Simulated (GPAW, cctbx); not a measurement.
## What do these deviations say about the bonding?

RbTi2, P4/mmm (no. 123), a = 3.6274 Å, b = 3.6274 Å, c = 7.1295 Å, α = 90.00°, β = 90.00°, γ = 90.00°.

```csv
atom,mult.,x,y,z
Rb1,1,0,0,0
Ti1,2,0,1/2,1/2
```

The cell comes from substitution in a known structure type and wasn't matched to any measured phase.

Absolute values of the static structure factors of the conventional cell from DFT (PBE, GPAW) against free spherical atoms, in electrons:

| hkl | d (Å) | free atoms | crystal |
| --- | --- | --- | --- |
| 001 | 7.130 | 5.89 | 6.36 |
| 100 | 3.627 | 32.24 | 32.23 |
| 002 | 3.565 | 68.05 | 68.24 |
| 101 | 3.233 | 31.47 | 31.46 |
| 110 | 2.565 | 2.69 | 2.23 |
| 102 | 2.542 | 29.52 | 29.57 |
| 111 | 2.413 | 60.59 | 60.31 |
| 003 | 2.377 | 2.46 | 2.73 |
| 112 | 2.082 | 2.04 | 2.02 |
| 103 | 1.988 | 27.09 | 27.12 |

**Question.** Which way does charge move, and which reflections show it best?

Project each element's phase sum on the total phase. At low angle |F| should rise if density moves to atoms that scatter in phase and fall if it moves to atoms that scatter against it.

| hkl | Rb in phase | Ti in phase | change (e) | (%) |
| --- | --- | --- | --- | --- |
| 001 | -1.0 | +2.0 | +0.47 | +7.9 |
| 100 | +1.0 | 0.0 | -0.01 | 0.0 |
| 002 | +1.0 | +2.0 | +0.19 | +0.3 |
| 101 | +1.0 | 0.0 | -0.01 | 0.0 |
| 110 | -1.0 | +2.0 | -0.46 | -17.2 |
| 102 | +1.0 | 0.0 | +0.05 | +0.2 |
| 111 | +1.0 | +2.0 | -0.28 | -0.5 |
| 003 | -1.0 | +2.0 | +0.28 | +11.3 |

Low-angle reflections that set elements apart and change by more than 0.05 e: 001, 110 and 003. The real-space density gives Voronoi charges Rb +0.24, Ti -0.12 e. The signs that these charges predict hold for 001 and 003 and fail for 110, so the simple rule can't give the direction here. The reflections see the density near the nuclei and the atoms' change of size and shape; Voronoi cells count what crosses the midplanes.

Measured cost of the runs behind these results (RbTi2), on shared hosts:

| program | run | level | atoms | k-mesh | cutoff | hardware | wall time |
| --- | --- | --- | --- | --- | --- | --- | --- |
| GPAW | relaxation | PBE | 3 | 5×4×4 | 570 eV | 4 MPI ranks of Intel Xeon Platinum 8488C (Sapphire Rapids) | 2.3 min |
| GPAW | SCF and density | PBE | 3 | 7×7×4 | 450 eV | 4 MPI ranks of Intel Xeon Platinum 8488C (Sapphire Rapids) | 9.9 s |
| cctbx | structure factors | – | – | – | – | 1 thread of Intel Xeon Platinum 8488C (Sapphire Rapids) | 0.27 s |

Each time is that of one step. Some steps read the files of earlier runs, which need not all be listed here.

[Outputs are excerpts: Python notices, other lines and further rows are left out; steps that failed or that the build refused (PBEsol, TPSS) are not shown.]

[Logs are printed without paths, hosts, clocks, repeated set-up lines and the standing remarks that a program may print on its own settings, such as how far it seeks lower states.]
